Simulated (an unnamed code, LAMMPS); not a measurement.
# Amorphous Si0.30C0.70 (96 atoms): cheaper and dearer calculations compared, part 2 of 3

Aim: see how far forces, energy and pressure of amorphous Si0.30C0.70 (96 atoms) move when the settings change, and what each change costs. A setting counts as converged where the r.m.s. difference of forces stays under 1 % of the r.m.s. force.

unnamed code; Kohn-Sham DFT, PBE, PAW (set soft_2), plane waves.

The cell: 29 Si and 67 C. The quench rate of 50 K/ps is many orders above laboratory rates. The starting topology of bonds comes from the classical model.

So far. Step 4 (Cutoff 600 eV): Forces differ from the reference by 0.42 meV/Å r.m.s., 0.046 % of their size, well within a tolerance of 1 %; the energy by -2.2 meV/atom. It took 2.5 min and 9 cycles; the reference's time can't be set against it, since the two runs asked for unlike analyses.

## (5) Dispersion D4

Semilocal functionals miss long-range dispersion, so a term for it is added. Such a term doesn't depend on the density, so the levels stay.

This step: Kohn-Sham DFT, PBE+D4, PAW (set soft_2), plane waves (unnamed code).

Input file input.yaml:

```yaml
crystal:
  lattice:
    - [9.8331, 0.0, 0.0]
    - [0.0, 9.8331, 0.0]
    - [0.0, 0.0, 9.8331]
  atoms:
    [... the 96 atom lines of step 3 ...]
kpoints:
  mp_grid: { grid: [2, 2, 2] }
hamiltonian:
  xc: pbe
  dispersion: d4
scf:
  occupations: { method: fermi_dirac, width: 0.05 }
output:
  forces: true
  stress: true
  populations: true
  dos:
    method: { smearing: { sigma: 0.08 } }
    de: 0.1
    projected: { site_lists: { C: [C], Si: [Si] } }
  eigenvalues: true
```

Started as:

```sh
> dft run input.yaml --threads 4 --pin off --max-ram 8192MiB --backend cpu --events-out ev --progress --plain --runs-dir out
```

Numbers of over 12 decimals in the logs are rounded to 6 here.

The log of the run:

```text
[...]
Crystal: 96 atoms, lattice volume = 950.761 Å³
Basis set: ecut = 420 eV, 18613 PW (Γ), exchange–correlation on 144×144×144 points (8 copies of the dense FFT grid, shifted against one another)
Bands: 288, of which v1, the nominal top of the filled ones, is band 192 counted from 1 (191 counted from 0)
Symmetry: 1 space group operations
[...]
k-points: 8
[...]
SCF iter   1: F=—  HF=-35201.208160 eV  |F-HF|=—  |Δ(HF+E_count)|=         —  Δρ=1.01e-2  dr2=1.72e0  ethr=1.77e-3  ⟨swp⟩=5.2  Hψ=9892  notcnv=0  defer=476
[...]
SCF iter   8: F=—  HF=-35200.977935 eV  |F-HF|=—  |Δ(HF+E_count)|=   6.71e-8  Δρ=2.35e-6  dr2=1.60e-7  ethr=4.95e-10  ⟨swp⟩=3.0  Hψ=3427  notcnv=0  defer=587
SCF iter   9: F=-35200.977935 eV  HF=-35200.977935 eV  |F-HF|=6.02e-9  |Δ(HF+E_count)|=   9.44e-9  Δρ=7.16e-7  dr2=1.50e-8  ethr=2.60e-11  ⟨swp⟩=14.0  Hψ=12189  notcnv=0
WARN: dispersion: an atom stands within reach of a switch of its C6 between two reference coordination numbers of its element: through that C6 alone, e_disp changes by 0.025 eV or more while the distances to its neighbours run over a stretch of 0.05 Å that contains this geometry (sites counted from 0 in the run's list of atoms or, [...]
SCF 1 converged in 9 iterations: F = -35200.977935 eV  dr2 = 1.50e-8
[...]
SCF converged after 9 iterations
Free energy (F): -35200.977935 eV
[...]
Internal energy: -35200.763407 eV  (E = F + TS)
E sigma→0 (E₀):  -35200.870671 eV
Entropy (-TS):   -0.214527 eV (-2.235 meV/atom)
Fermi energy:    9.380991 eV
[...]
Σ components = -35200.977935   (vs F -35200.977935, Δ=0.00e0)
--- Forces (eV/Å), atoms counted from 1 ---
  atom   1  Si     0.39548261     0.89030587     0.11296349
  atom   2  Si     0.08295294     0.03137720    -0.30147718
  atom   3  Si    -0.35561923     0.64313822    -0.50342634
  atom   4  Si    -0.40193544    -0.81760946     0.74565607
[...]
atom  96  C      0.66772567     0.49816469    -0.03247028
  max |Σ_I F_I| component: 3.67e-5 eV/Å
--- Stress (GPa, compression-positive) ---
       -6.992293       0.159280      -1.407618
        0.159280      -2.451560       2.347390
       -1.407618       2.347390      -3.625833
  P = ⅓ Tr σ = -4.3566 GPa (-43.566 kbar)
--- Band table (eV; the first three rows and the last of 8) ---
[...]
--- Löwdin populations: 96 sites ---
  site symbol       q [e]
     0     Si      3.7749
     1     Si      3.2917
     2     Si      3.0436
[...]
95      C      4.0166
  spilling = 0.009454 (of n_electrons = 384.000000)
```

Wall time 79 s (4 threads of AMD EPYC 7B13 (Zen 3), shared host); peak memory 6.2 GiB.

The program notes that the dispersion model switches parameters near this geometry.

Forces differ from the reference by 79 meV/Å r.m.s., 8.7 % of their size; the pressure by -3.0 GPa. The program warns that the dispersion model switches parameters near this geometry, so part of the change in forces and pressure may be an artefact.

## (6) Own harder PAW set (820 eV)

Another set of potentials is tried, to see how much of the result hangs on them. Both sets freeze the same number of core electrons. Besides, the cutoff goes from 420 to 820 eV.

This step: Kohn-Sham DFT, PBE, PAW (dft set), plane waves (unnamed code).

input.yaml, the sections that differ from step 5:

```yaml
hamiltonian:
  xc: pbe
  pseudopotentials: { kind: paw, source: dft }
output:
  forces: true
  stress: true
  populations: intrinsic
  dos:
    method: { smearing: { sigma: 0.15 } }
    de: 0.1
    projected: { site_lists: { C: [C], Si: [Si] } }
  eigenvalues: true
# crystal, kpoints, scf: as in step 5
```

The log of the run:

```text
[...]
Crystal: 96 atoms, lattice volume = 950.761 Å³
Basis set: ecut = 820 eV, 50685 PW (Γ), exchange–correlation on 192×192×192 points (8 copies of the dense FFT grid, shifted against one another)
Bands: 288, of which v1, the nominal top of the filled ones, is band 192 counted from 1 (191 counted from 0)
Symmetry: 1 space group operations
[...]
k-points: 8
[...]
SCF iter   1: F=—  HF=-35226.490148 eV  |F-HF|=—  |Δ(HF+E_count)|=         —  Δρ=1.19e-1  dr2=2.70e2  ethr=3.10e-3  ⟨swp⟩=8.4  Hψ=12613  notcnv=0  defer=526
[...]
SCF iter  11: F=—  HF=-35173.248755 eV  |F-HF|=—  |Δ(HF+E_count)|=   1.80e-8  Δρ=2.00e-6  dr2=1.11e-7  ethr=2.52e-10  ⟨swp⟩=2.2  Hψ=3121  notcnv=0  defer=587
SCF iter  12: F=-35173.248755 eV  HF=-35173.248755 eV  |F-HF|=4.21e-9  |Δ(HF+E_count)|=   5.03e-9  Δρ=7.24e-7  dr2=1.05e-8  ethr=2.60e-11  ⟨swp⟩=17.9  Hψ=16094  notcnv=0
SCF 1 converged in 12 iterations: F = -35173.248755 eV  dr2 = 1.05e-8
[...]
SCF converged after 12 iterations
Free energy (F): -35173.248755 eV
[...]
Internal energy: -35173.034081 eV  (E = F + TS)
E sigma→0 (E₀):  -35173.141418 eV
Entropy (-TS):   -0.214674 eV (-2.236 meV/atom)
Fermi energy:    9.406791 eV
[...]
Σ components = -35173.248755   (vs F -35173.248755, Δ=0.00e0)
--- Forces (eV/Å), atoms counted from 1 ---
  atom   1  Si     0.39298316     0.87756957     0.09847652
  atom   2  Si     0.07500451     0.04393210    -0.26941895
  atom   3  Si    -0.29921559     0.59904800    -0.58693797
  atom   4  Si    -0.42114374    -0.87809357     0.64266644
[...]
atom  96  C      0.64785463     0.46738109    -0.05091671
  max |Σ_I F_I| component: 3.83e-5 eV/Å
--- Stress (GPa, compression-positive) ---
       -4.112198       0.204517      -1.341211
        0.204517       0.456562       2.256036
       -1.341211       2.256036      -0.424625
  P = ⅓ Tr σ = -1.3601 GPa (-13.601 kbar)
--- Band table (eV; the first three rows and the last of 8) ---
[...]
--- intrinsic populations: 96 sites ---
  site symbol       q [e]
     0     Si      3.8199
     1     Si      3.3055
     2     Si      3.0428
[...]
95      C      4.0488
  spilling = -0.000000 (of n_electrons = 384.000000)
```

Run time: 3.9 min. Hardware: 4 threads; peak memory 5.9 GiB.

Keys that differ from the reference: hamiltonian.pseudopotentials.kind = "paw" and hamiltonian.pseudopotentials.source = "dft".

Forces differ from the reference by 2.5 meV/Å r.m.s., 0.28 % of their size. It took 3.9 min and 12 cycles; the reference's time can't be set against it, since the two runs asked for unlike analyses.

## (7) Accuracy high

The program's preset is set to high. The cutoff stays at 420 eV, so this doesn't test the plane-wave basis.

This step: Kohn-Sham DFT, PBE, PAW (set soft_2), plane waves (unnamed code).

input.yaml, the sections that differ from step 6:

```yaml
hamiltonian:
  xc: pbe
output:
  forces: true
  stress: true
  populations: true
  dos:
    method: { smearing: { sigma: 0.1 } }
    de: 0.1
    projected: { site_lists: { C: [C], Si: [Si] } }
  eigenvalues: true
accuracy: high
# crystal, kpoints, scf: as in step 6
```

The log of the run:

```text
[...]
Crystal: 96 atoms, lattice volume = 950.761 Å³
Basis set: ecut = 420 eV, 18613 PW (Γ), exchange–correlation on 150×150×150 points (8 copies of the dense FFT grid, shifted against one another)
Bands: 288, of which v1, the nominal top of the filled ones, is band 192 counted from 1 (191 counted from 0)
Symmetry: 1 space group operations
[...]
k-points: 8
[...]
SCF iter   1: F=—  HF=-35175.840574 eV  |F-HF|=—  |Δ(HF+E_count)|=         —  Δρ=1.01e-2  dr2=1.72e0  ethr=1.77e-3  ⟨swp⟩=5.2  Hψ=9892  notcnv=0  defer=476
[...]
SCF iter  10: F=—  HF=-35175.610393 eV  |F-HF|=—  |Δ(HF+E_count)|=   1.88e-9  Δρ=2.01e-7  dr2=1.08e-9  ethr=3.67e-12  ⟨swp⟩=2.6  Hψ=2925  notcnv=0
SCF iter  11: F=-35175.610393 eV  HF=-35175.610393 eV  |F-HF|=3.64e-11  |Δ(HF+E_count)|=  2.04e-10  Δρ=6.36e-8  dr2=1.35e-10  ethr=1.00e-12  ⟨swp⟩=3.4  Hψ=5591  notcnv=0
SCF 1 converged in 11 iterations: F = -35175.610393 eV  dr2 = 1.35e-10
[...]
SCF converged after 11 iterations
Free energy (F): -35175.610393 eV
[...]
Internal energy: -35175.395866 eV  (E = F + TS)
E sigma→0 (E₀):  -35175.503130 eV
Entropy (-TS):   -0.214527 eV (-2.235 meV/atom)
Fermi energy:    9.380992 eV
[...]
Σ components = -35175.610393   (vs F -35175.610393, Δ=0.00e0)
--- Forces (eV/Å), atoms counted from 1 ---
  atom   1  Si     0.39247127     0.87731568     0.09592448
  atom   2  Si     0.07601508     0.04305723    -0.26809666
  atom   3  Si    -0.30148642     0.60125904    -0.58793180
  atom   4  Si    -0.42170915    -0.87886932     0.64341123
[...]
atom  96  C      0.64917288     0.46755982    -0.04761864
  max |Σ_I F_I| component: 1.84e-6 eV/Å
--- Stress (GPa, compression-positive) ---
       -4.100615       0.207507      -1.338617
        0.207507       0.460121       2.255564
       -1.338617       2.255564      -0.416552
  P = ⅓ Tr σ = -1.3523 GPa (-13.523 kbar)
--- Band table (eV; the first three rows and the last of 8) ---
[...]
--- Löwdin populations: 96 sites ---
  site symbol       q [e]
     0     Si      3.7749
     1     Si      3.2917
     2     Si      3.0436
[...]
95      C      4.0166
  spilling = 0.009454 (of n_electrons = 384.000000)
```

Wall time 91 s (4 threads); peak memory 6.2 GiB; 5.8 min of CPU time.

Forces differ from the reference by 0.005 meV/Å r.m.s., 6.0e-4 % of their size, well within a tolerance of 1 %.

## (8) With scf.eigensolver.kind = "davidson"

Changed here: scf.eigensolver.kind = "davidson".

input.yaml, the sections that differ from step 7:

```yaml
scf:
  occupations: { method: fermi_dirac, width: 0.05 }
  eigensolver: { kind: davidson }
output:
  forces: true
  stress: true
  populations: true
  dos:
    method: { smearing: { sigma: 0.15 } }
    de: 0.1
    projected: { site_lists: { C: [C], Si: [Si] } }
  eigenvalues: true
# crystal, kpoints, hamiltonian: as in step 7
# accuracy: removed
```

The log of the run:

```text
[...]
Crystal: 96 atoms, lattice volume = 950.761 Å³
Basis set: ecut = 420 eV, 18613 PW (Γ), exchange–correlation on 144×144×144 points (8 copies of the dense FFT grid, shifted against one another)
Bands: 288, of which v1, the nominal top of the filled ones, is band 192 counted from 1 (191 counted from 0)
Symmetry: 1 space group operations
[...]
k-points: 8
[...]
SCF iter   1: F=—  HF=-35175.831612 eV  |F-HF|=—  |Δ(HF+E_count)|=         —  Δρ=1.01e-2  dr2=1.69e0  ethr=1.77e-3  ⟨swp⟩=17.4  Hψ=12814  notcnv=7
[...]
SCF iter   8: F=—  HF=-35175.610393 eV  |F-HF|=—  |Δ(HF+E_count)|=   1.41e-7  Δρ=2.77e-6  dr2=2.01e-7  ethr=6.03e-10  ⟨swp⟩=4.1  Hψ=4220  notcnv=0  defer=14
SCF iter   9: F=-35175.610393 eV  HF=-35175.610393 eV  |F-HF|=5.76e-9  |Δ(HF+E_count)|=   2.18e-8  Δρ=7.37e-7  dr2=1.45e-8  ethr=5.22e-11  ⟨swp⟩=4.8  Hψ=4548  notcnv=0  defer=6
SCF 1 converged in 9 iterations: F = -35175.610393 eV  dr2 = 1.45e-8
  Residual-converged pass: ⟨swp⟩=3.0  Hψ=4351  notcnv=0  max |occ|·‖R‖ = 5.6e-6 eV (tolerance 6.7e-6 eV)  dr2=1.44e-8  dr2_onsite=5.12e-11  max |Δocc| = 1.4e-9
[...]
SCF converged after 9 iterations
Free energy (F): -35175.610393 eV
[...]
Internal energy: -35175.395866 eV  (E = F + TS)
E sigma→0 (E₀):  -35175.503130 eV
Entropy (-TS):   -0.214527 eV (-2.235 meV/atom)
Fermi energy:    9.380991 eV
[...]
Σ components = -35175.610393   (vs F -35175.610393, Δ=0.00e0)
--- Forces (eV/Å), atoms counted from 1 ---
  atom   1  Si     0.39247719     0.87731607     0.09593150
  atom   2  Si     0.07601126     0.04305590    -0.26809156
  atom   3  Si    -0.30148738     0.60126424    -0.58793632
  atom   4  Si    -0.42170491    -0.87887640     0.64341106
[...]
atom  96  C      0.64917352     0.46755663    -0.04761510
  max |Σ_I F_I| component: 3.64e-5 eV/Å
--- Stress (GPa, compression-positive) ---
       -4.100623       0.207510      -1.338618
        0.207510       0.460103       2.255576
       -1.338619       2.255576      -0.416548
  P = ⅓ Tr σ = -1.3524 GPa (-13.524 kbar)
--- Band table (eV; the first three rows and the last of 8) ---
[...]
--- Löwdin populations: 96 sites ---
  site symbol       q [e]
     0     Si      3.7749
     1     Si      3.2917
     2     Si      3.0436
[...]
95      C      4.0166
  spilling = 0.009454 (of n_electrons = 384.000000)
```

Elapsed: 1.9 min, on 4 threads; peak memory 6.2 GiB.

Forces differ from the reference by 0.004 meV/Å r.m.s., 4.0e-4 % of their size, well within a tolerance of 1 %.

## (9) Cost against change

Each row is set against the plane-wave reference (Kohn-Sham DFT, PBE, PAW (set soft_2), plane waves; r.m.s. force component 0.913 eV/Å). Energies are set beside the reference only for runs with its functional, potentials and electron count. The program adds a Pulay correction for the finite basis to its stress, so pressure follows the cutoff otherwise than in a code without one. Times are for 4 threads of AMD EPYC 7B13 (Zen 3), shared host. The reference's time includes ELF and grids, which some other runs skip.

```csv
run,"Δ force, r.m.s. (meV/Å)",share of r.m.s. force (%),Δ energy (meV/atom),Δ pressure (GPa),cycles,time,host memory (GiB)
reference,-,-,-,-,9,82 s,6.2
cutoff 600 eV,0.421,0.0461,-2.17,-0.0048,9,2.5 min,5.9
dispersion D4 ‡,79.2,8.68,-,-3.00,9,79 s,6.2
own harder PAW set (820 eV),2.52,0.276,-,-0.0077,12,3.9 min,5.9
accuracy high,0.005,6.0e-4,0,0,11,91 s,6.2
scf.eigensolver.kind = "davidson",0.004,4.0e-4,0,0,9,1.9 min,6.2
```

‡ The program warns that the dispersion model switches parameters near this geometry, so part of these differences may be an artefact.

## (10) What the reference run shows

With the settings judged, the reference run is read for its physics.

Length of the force by element:

```csv
element,coordination,atoms,mean length of the force (eV/Å),spread,least,most
C,all,67,1.55,0.710,0.0596,3.64
Si,all,29,1.15,0.512,0.282,2.12
```

Löwdin charges by element (they lack the spilled electrons, 0.038 e an atom on average):

```csv
element,coordination,atoms,mean charge (e),spread,least,most
C,all,67,-0.277,0.238,-0.936,0.0874
Si,all,29,0.765,0.22,0.225,1.08
```

Density of states as counts of states in windows of 1 eV (from the Fermi level), total and the larger projections:

```csv
from (eV),to (eV),total,C p,Si p,Si s,C s
-18,-17,11.5,2.0,1.1,0.6,7.7
-17,-16,11.0,2.3,1.2,0.5,6.9
-16,-15,14.5,3.5,1.5,1.0,8.4
-15,-14,14.1,4.1,1.4,1.1,7.5
-14,-13,14.4,4.6,1.5,1.5,6.7
-13,-12,10.8,4.4,1.0,1.0,4.3
-12,-11,16.4,7.5,1.5,2.4,5.0
-11,-10,17.5,8.8,1.8,3.0,3.7
-10,-9,22.1,12.7,2.2,3.8,3.2
-9,-8,23.6,15.3,2.6,3.3,2.3
-8,-7,29.0,20.1,3.7,2.9,2.1
-7,-6,32.0,22.9,4.9,2.2,1.9
-6,-5,32.0,22.5,5.9,1.7,1.6
-5,-4,30.3,20.5,6.8,1.4,1.4
-4,-3,29.2,19.3,7.3,1.1,1.2
-3,-2,23.0,14.3,6.3,1.0,1.0
-2,-1,23.8,14.8,6.0,1.1,1.2
-1,0,24.7,15.6,5.9,1.2,1.3
0,1,22.2,12.8,6.0,1.1,1.3
1,2,21.5,11.1,6.2,1.4,1.5
2,3,21.6,9.1,6.5,2.1,1.9
3,4,25.2,8.1,8.1,2.9,2.6
4,5,29.5,7.6,10.0,3.4,3.1
```

The curve was stored every 0.10 eV, coarse against its broadening of 0.08 eV, so these counts are rough.

Between -19 and -18 eV lie 5 more states.

The levels nearest the highest filled one (over half full), pooled over k-points and spins:

```csv
level less the highest filled one (eV),occupation
-0.0471,1.54
-0.0339,1.44
-0.0263,1.37
-0.009,1.22
-0.0023,1.15
0,1.13
0.0135,0.993
0.019,0.938
0.0195,0.933
0.0208,0.92
0.0328,0.803
0.0402,0.732
```

Electrostatic potential energy in the ac plane at fractional y = 0.175, with atoms of Si and C within 0.2 Å of it. With pseudopotentials it is smooth inside the atoms' cores, unlike the true potential.

Ten even steps from '0' (-51 eV) to '9' (13 eV), each cell a mean:
```
9999999999999986579988888899
9854799999999998899999999999
9500389999999999999999999999
8621464589999999999999999999
7877720069999999999888999876
4789841279999999998778898742
3689987789999999998778898631
5899998889999999999888999754
8999987778999999999999999888
9999988788999888999999999999
9997678899998766899998789999
9972027999998645789972038999
9972027999998766899971017999
9987579999999988999985368999
9999999999999999999985369999
9999999999999999999961028989
8999999999999999988973247657
6888766899999999888898775212
6887401688788866788899984001
7898401676568600489999986323
8999866875457611589999998777
9999999987678876799999963479
9999999998889985579999830069
9999999999999973258998852379
```
Columns run along a (9.8 Å; values clipped at the 3rd and 97th percentile), rows up along c (9.8 Å). Atoms in or near the plane, at fractional coordinates: Si at (0.93, 0.22), C at (0.20, 0.20), C at (0.23, 0.79), C at (0.79, 0.48), C at (0.10, 0.87), C at (0.53, 0.16), C at (0.87, 0.05), C at (0.79, 0.34), C at (0.15, 0.49).

[end of part 2 of 3]

[Logs are printed without paths, hosts, clocks, repeated set-up lines and the standing remarks that a program may print on its own settings, such as how far it seeks lower states.]

[Hosts, paths, dates, database ids (printed as entryN), source tags and the programs' standing remarks are cut or masked in the printed files.]
